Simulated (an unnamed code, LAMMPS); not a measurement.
# Hybrid functionals on glassy 63GeO2-37Al2O3 (mol %) (112 atoms), part 3 of 3

Aim: see how levels and forces of glassy 63GeO2-37Al2O3 (mol %) (112 atoms) change from semilocal to hybrid functionals, and at what cost.

unnamed code; Kohn-Sham DFT, PBE, PAW (set soft_2), plane waves.

The cell: 19 Ge, 22 Al and 71 O. The quench rate of 20 K/ps is many orders above laboratory rates. The starting topology of bonds comes from the classical model. Sampling is at Γ alone, for a cell whose shortest periodic width is 11 Å.

So far. Step 7 (Functional PBE0): Forces differ from the reference by 176 meV/Å r.m.s., 14 % of their size; the pressure by -5.8 GPa and the gap by +2.5 eV. It took 11 min and 19 cycles; the reference's time can't be set against it, since the two runs asked for unlike analyses. Step 8 (Functional PBEsol): Forces differ from the reference by 89 meV/Å r.m.s., 7.3 % of their size; the pressure by -3.9 GPa and the gap by -0.049 eV.

**9. A changed input**

The input is spoilt on purpose; the run shows how that looks.

This step: Kohn-Sham DFT, PBE+U, PAW (set soft_2), plane waves (unnamed code).

The input, input.yaml:

```yaml
crystal:
  lattice:
    - [11.36008, 0.0, 0.0]
    - [0.0, 11.36008, 0.0]
    - [0.0, 0.0, 11.36008]
  atoms:
    [... the 112 atom lines of step 3 ...]
kpoints:
  mp_grid: { grid: [1, 1, 1] }
hamiltonian:
  xc: pbe
  hubbard: { sites: [{ species: Al, l: f, u_eff: 4.0 }] }
scf:
  occupations: { method: fixed }
  max_iter: 100
output:
  forces: true
```

On the command line:

```bash
dft run input.yaml --threads 4 --pin off --max-ram 8192MiB --backend cpu --events-out ev --progress --plain --runs-dir out
```

Numbers of over 12 decimals in the logs are rounded to 6 here.

Log:

```text
Error: inconsistent input (hamiltonian.hubbard.sites[].l, hamiltonian.hubbard.sites[].shell): the file of Al doesn't list 4f, and it can't be added: PBE doesn't bind the shell 4f of the free atom, whose level lies at +1.02 eV. Type an atom or ion with it (hamiltonian.pseudopotentials.projection_atoms), take another file or name another shell
```

Wall time 0.07 s (4 threads of Arm Neoverse V2, shared host); peak memory 0.077 GiB.

The run ended with an error.

The program's message: “Error: inconsistent input (hamiltonian.hubbard.sites[].l, hamiltonian.hubbard.sites[].shell): the file of Al doesn't list 4f, and it can't be added: PBE doesn't bind the shell 4f of the free atom, who …”

The fault in the input: a U on a shell that isn't there (hamiltonian.hubbard.sites = [{"species": "Al", "l": "f", "u_eff": 4.0}]). The fix is to take out hamiltonian.hubbard.sites.

**10. The ladder side by side**

Differences are against the plane-wave reference (Kohn-Sham DFT, PBE, PAW (set soft_2), plane waves), whose r.m.s. force component is 1.21 eV/Å. Times are for 4 threads of Arm Neoverse V2, shared host. The reference's time includes grids, which some other runs skip.

```tsv
run	Δ force, r.m.s. (meV/Å)	share of r.m.s. force (%)	Δ pressure (GPa)	Δ gap (eV)	cycles	time	host memory (GiB)
reference	-	-	-	-	9	34 s	2.2
functional HSE06	175	14.5	-5.73	1.74	19	11 min	5.8
functional r2SCAN (500 eV)	144	11.9	-5.58	0.579	9	71 s	4.6
functional LDA	181	15.0	-8.54	-0.104	10	32 s	2.1
functional PBE0	176	14.5	-5.81	2.50	19	11 min	5.8
functional PBEsol	88.5	7.30	-3.85	-0.0493	10	31 s	2.2
```

**11. What the reference run shows**

The comparisons rest on this run, so its electronic structure is set out here.

Neighbours are counted within 2.27 Å (O-Al), 2.12 Å (O-Ge).

Length of the force by element and coordination:

```tsv
element	coordination	atoms	mean length of the force (eV/Å)	spread	least	most
Al	all	22	2.03	1.14	0.390	5.38
Al	4	20	2.11	1.16	0.390	5.38
Al	5	2	1.19	0.176	1.01	1.36
Ge	all	19	1.82	0.858	0.691	3.28
Ge	4	18	1.80	0.875	0.691	3.28
Ge	5	1	2.28	0	2.28	2.28
O	all	71	1.84	0.899	0.534	5.82
O	2	46	2.00	1.02	0.534	5.82
O	3	25	1.55	0.505	0.755	2.35
```

Löwdin charges by element and coordination (they lack the spilled electrons, 0.042 e an atom on average):

```tsv
element	coordination	atoms	mean charge (e)	spread	least	most
Al	all	22	1.38	0.0229	1.31	1.42
Al	4	20	1.38	0.0172	1.34	1.42
Al	5	2	1.33	0.0167	1.31	1.34
Ge	all	19	1.64	0.0266	1.54	1.67
Ge	4	18	1.65	0.012	1.62	1.67
Ge	5	1	1.54	0	1.54	1.54
O	all	71	-0.799	0.0479	-0.897	-0.702
O	2	46	-0.799	0.0437	-0.897	-0.721
O	3	25	-0.799	0.0548	-0.875	-0.702
```

States in the cell by windows of 1 eV, zero at the Fermi level; the larger projections on atomic orbitals stand beside the total:

```tsv
from (eV)	to (eV)	total	O p	Ge p
-10	-9	11.6	7.0	0.5
-9	-8	12.0	7.7	0.7
-8	-7	21.6	15.7	1.9
-7	-6	39.2	29.7	4.5
-6	-5	46.8	37.1	4.0
-5	-4	53.2	44.5	2.8
-4	-3	65.1	58.4	1.7
-3	-2	80.5	75.7	1.1
-2	-1	65.5	62.6	0.5
-1	0	21.7	20.8	0.2
0	1	0.7	0.7	0.0
1	2	2.0	0.2	0.1
2	3	3.7	0.9	0.4
3	4	8.9	2.0	1.3
4	5	13.6	2.6	1.7
```

The curve was stored every 0.10 eV, coarse against its broadening of 0.08 eV, so these counts are rough.

With fixed occupations the program's Fermi level is the highest filled level; weight inside the gap is the broadening of levels at its edges.

Between -26 and -10 eV lie 340 more states.

The levels nearest the highest filled one (over half full), pooled over k-points and spins:

```tsv
level less the highest filled one (eV)	occupation
-0.645	2
-0.635	2
-0.590	2
-0.385	2
-0.295	2
0	2
1.62	0
2.66	0
2.96	0
3.20	0
3.39	0
3.75	0
```

Valence density in the ac plane at fractional y = 0.456, with atoms of Ge and Al and O within 0.2 Å of it. It is the smooth field of the valence electrons, not physical close to the nuclei.

Values in units of 1e0 e/Å³, 13 rows by 16 columns, each cell a mean:
```
0.1 1.1 2.3 0.6 0.2 0.3 0.5 0.2 0.1 0.4 0.5 0.3 0.3 0.2 0.2 0.1
0.0 0.1 0.2 0.1 0.2 0.3 0.1 0.1 0.1 0.1 0.2 2.4 3.2 0.3 0.0 0.0
0.0 0.1 0.1 0.1 0.4 0.6 0.2 0.3 0.9 0.5 0.3 1.7 2.1 0.3 0.1 0.0
0.1 0.8 2.1 0.5 0.1 0.1 0.1 0.7 5.0 2.5 0.2 0.1 0.1 0.5 0.8 0.2
0.1 0.6 1.6 0.4 0.1 0.0 0.1 0.3 0.9 0.5 0.1 0.0 0.1 2.1 4.5 0.7
0.3 0.2 0.2 0.2 0.2 0.1 0.1 0.6 0.4 0.1 0.0 0.0 0.1 0.4 2.0 2.1
1.7 3.4 0.6 0.2 0.2 0.1 0.4 3.6 2.6 0.2 0.0 0.0 0.3 1.0 3.3 4.8
1.0 2.2 0.5 0.6 2.7 1.0 0.6 1.3 0.7 0.1 0.0 0.1 1.5 5.2 1.2 0.3
0.3 4.2 9.1 1.0 3.1 1.2 1.4 1.6 0.2 0.0 0.0 0.1 0.4 0.9 0.4 0.3
0.5 3.0 6.4 0.4 0.2 0.1 0.7 2.9 1.0 0.1 0.0 0.1 0.1 0.1 0.3 0.7
0.1 0.1 0.7 1.0 0.2 0.0 0.4 2.1 0.8 0.1 0.0 0.1 0.1 0.1 0.2 0.2
0.1 0.1 0.3 0.5 0.2 0.1 0.2 0.2 0.3 0.9 0.9 0.2 0.1 1.0 2.5 0.5
0.1 0.6 1.2 0.6 0.3 0.7 1.1 0.3 0.3 3.5 4.1 0.5 0.2 1.3 3.1 0.6
```
Columns run along a (11.4 Å), rows up along c (11.4 Å). Atoms in or near the plane, at fractional coordinates: Ge at (0.13, 0.30), Al at (0.43, 0.85), Al at (0.82, 0.27), O at (0.62, 0.04), O at (0.83, 0.42), O at (0.54, 0.72), O at (0.88, 0.65), O at (0.75, 0.85).

Electrostatic potential energy in the ac plane at fractional y = 0.456, with atoms of Ge and Al and O within 0.2 Å of it. With pseudopotentials it is smooth inside the atoms' cores, unlike the true potential.

Ten even steps from '0' (-35 eV) to '9' (11 eV), each cell a mean:
```
88840266678878888997787557899988
89986788888876567899998778999999
99999999998756656899997325999999
99999999998657756888884002899999
99999999998865557888776325889999
99998899999987773137777888888999
99963478999999960006888899888999
99951278999999874248999999831389
99987778899998777889999999810169
89998655689998767889999999963357
68887555578998767899999999974212
45457555579998301699999999972001
51006766789998200699999998544223
84127888657876546899999993004777
98765675002642247899999994016999
97411255103631136899999986557999
86200037888853357999999855665788
87411258999986215999999756765788
99866789999996103899999865556899
99999768999999657999999987778899
99999879999999887889999998888899
99999988899999876776689888831279
88999876678878887740027777710058
88863454478647888850026556864588
```
Columns run along a (11.4 Å; values clipped at the 3rd and 97th percentile), rows up along c (11.4 Å). Atoms in or near the plane, at fractional coordinates: Ge at (0.13, 0.30), Al at (0.43, 0.85), Al at (0.82, 0.27), O at (0.62, 0.04), O at (0.83, 0.42), O at (0.54, 0.72), O at (0.88, 0.65), O at (0.75, 0.85).

Mean Löwdin charges: Al +1.38, Ge +1.64, O -0.80 e (they miss 0.62 % of the electrons, so they add up to more than the cell's charge).

**12. Distances and neighbours**

Bonds and neighbours are counted at the geometry of the runs.

Density 3.52 g/cm³, 13.09 Å³ an atom.

Pair distribution functions g(r), in bins of 0.2 Å:

```tsv
r (Å)	total	O-O	O-Al	O-Ge	Al-Al	Al-Ge	Ge-Ge
1.50	0.04	0.00	0.15	0.00	0.00	0.00	0.00
1.70	3.90	0.00	7.08	9.95	0.00	0.00	0.00
1.90	1.06	0.00	3.29	1.11	0.00	0.00	0.00
2.10	0.06	0.00	0.17	0.09	0.00	0.00	0.00
2.30	0.02	0.00	0.07	0.00	0.00	0.00	0.00
2.50	0.31	0.54	0.18	0.07	0.72	0.00	0.00
2.70	1.50	3.65	0.05	0.00	0.66	0.00	0.00
2.90	1.50	2.90	0.40	0.20	3.33	0.82	0.36
3.10	1.08	1.23	0.66	0.41	2.25	3.21	0.97
3.30	1.06	0.77	0.88	0.63	2.91	3.20	2.35
3.50	0.83	0.45	1.09	1.01	0.77	0.92	2.40
3.70	0.83	0.54	1.15	1.29	0.17	0.51	0.25
3.90	0.92	0.53	1.47	1.18	0.32	0.72	1.06
4.10	0.94	0.45	1.43	1.46	0.43	0.83	0.74
4.30	1.13	0.55	1.70	1.94	0.91	0.54	0.00
4.50	1.11	0.94	1.42	1.18	0.72	0.96	0.95
4.70	1.09	1.31	0.82	1.00	0.76	1.20	1.47
4.90	0.95	1.31	0.65	0.52	1.30	1.10	0.94
5.10	1.06	1.51	0.53	0.83	1.03	0.86	1.47
5.30	0.99	1.44	0.59	0.59	0.69	1.25	1.04
5.50	0.98	1.15	0.73	0.93	0.95	1.06	1.07
```

Bonds by pair of elements; cutoffs follow the first minimum of g(r), held within bounds set by covalent radii, and pairs that aren't listed don't count as bonded:

```tsv
pair A-B	cutoff (Å)	bonds	mean length (Å)	spread (Å)	shortest (Å)	B about A	A about B
O-Al	2.27	90	1.78	0.119	1.56	1.27	4.09
O-Ge	2.12	77	1.74	0.063	1.66	1.08	4.05
```

How many atoms have how many bonded neighbours:

```tsv
element	mean	2	3	4	5
Al	4.09	0	0	20	2
Ge	4.05	0	0	18	1
O	2.35	46	25	0	0
```

Oxygen atoms by the number of network formers (Si, P, Ge, B, Al, As, Ga) bound to them:

```tsv
network formers bound to O	O atoms	per cent
0	0	0
1	0	0
2	46	64.8
3	25	35.2
```

Network units: each former by its oxygen neighbours and how many of them bridge to another former:

```tsv
former	O neighbours	bridging O	atoms
Ge	4	4	18
Ge	5	5	1
Al	4	4	20
Al	5	5	2
```

Rings of the network by King's shortest-path rule, up to 12 atoms, one path for each pair of neighbours; H, halogens, alkali and alkaline-earth atoms are left out, and the last column divides by all other atoms, bonded or not:

```tsv
ring size (atoms)	rings	per network atom
4	5	0.045
6	11	0.098
8	36	0.321
10	27	0.241
12	33	0.295
```

For some of the pairs, g(r) has its first main peak near 2.8 Å (O-O), 1.7 Å (O-Al), 1.7 Å (O-Ge), 3.2 Å (Al-Ge) and 3.4 Å (Ge-Ge). With the cutoffs above, 91 % of Al atoms have 4, 95 % of Ge atoms have 4 and 65 % of O atoms have 2 bonded neighbours. 65 % of the oxygens bridge two formers (Ge and Al) and 0 % are non-bridging; 35 % join three. The commonest Al unit has 4 oxygens, 4 of them shared with other formers (20 of 22 atoms). Rings of 8 atoms are the most common (32 % of those counted); sizes run from 4 to 12, where the search stops.

Local excerpt of 14 atoms (numbers count through the whole input) about Al34, which has 5 bonded neighbours where the commonest count for Al is 4; x, y, z are measured from there.

```tsv
atom	x	y	z	distance (Å)	bonds	Löwdin charge (e)	Fx	Fy	Fz (eV/Å)
Al34	0.00	0.00	0.00	0.00	5	1.31	0.55	0.29	-0.80
O59	-1.40	0.76	-0.54	1.68	2	-0.88	-0.84	1.00	0.77
O77	-0.14	-1.69	0.01	1.70	2	-0.83	1.83	1.64	0.76
O83	1.23	-0.02	-1.50	1.94	3	-0.85	0.56	1.11	1.42
O104	-0.55	0.58	1.82	1.99	3	-0.70	1.91	-0.35	-1.28
O109	1.12	1.97	-0.10	2.27	3	-0.76	0.38	-1.65	1.45
Al32	2.58	0.95	-0.80	2.87	4	1.40	-2.01	1.81	-1.02
O55	2.16	0.06	2.06	2.99	2	-0.80	-0.45	-0.09	-0.73
Al41	0.61	-0.94	-2.77	2.99	4	1.38	-1.05	-1.69	-0.59
Ge5	-2.29	0.78	1.80	3.01	4	1.62	-1.79	1.40	2.07
Ge4	0.90	0.98	2.73	3.03	4	1.66	-0.71	-0.90	1.39
Ge9	-0.97	-3.16	-0.14	3.30	4	1.64	-0.56	-0.37	-0.92
Al38	-2.72	1.11	-1.56	3.32	4	1.38	2.15	-1.22	0.20
Ge11	0.28	3.15	-1.10	3.35	4	1.64	0.72	0.98	0.40
```

The column of bonds counts only the pairs O-Al within 2.27 Å, O-Ge within 2.12 Å; other neighbours, such as metal atoms beside each other in a compound, aren't counted, and periodic images can show an atom twice.

**13. Results**

```yaml
free_energy_per_atom: -1194.3641 eV/atom
pressure: 10.23 GPa
r_m_s_force_component: 1.212 eV/Å
spacing_of_highest_filled_and_lowest_empty_level: 1.624 eV
wall_time_of_the_6_dft_runs: 24 min
```

In order of size, the gap is 1.52 eV (LDA), 1.57 eV (PBEsol), 1.62 eV (PBE), 2.20 eV (r2SCAN), 3.37 eV (HSE06) and 4.13 eV (PBE0). Among the changes of functional, dispersion, potentials or spin set against this reference, functional LDA moves the forces most, by 181 meV/Å r.m.s. (15 %). The gap changes by +1.74 eV with HSE06.

Between filled and empty levels lie 1.62 eV (at Γ alone); a semilocal functional tends to put such gaps too low. In a disordered cell it changes from sample to sample, and tail or defect levels can set it. With the cutoffs above, 91 % of Al atoms have 4, 95 % of Ge atoms have 4 and 65 % of O atoms have 2 bonded neighbours. 65 % of the oxygens bridge two formers (Ge and Al) and 0 % are non-bridging; 35 % join three.

Caveats: The force components of 1.2 eV/Å r.m.s. reflect the temperature of the frame as well as the gap between the generating potential and DFT. The classical run held zero pressure, yet DFT finds 10 GPa in this frame, which points to a density or bond lengths far off those of this functional.

[Logs are printed without paths, hosts, clocks, repeated set-up lines and the standing remarks that a program may print on its own settings, such as how far it seeks lower states.]

[Hosts, paths, dates, database ids (printed as entryN), source tags and the programs' standing remarks are cut or masked in the printed files.]
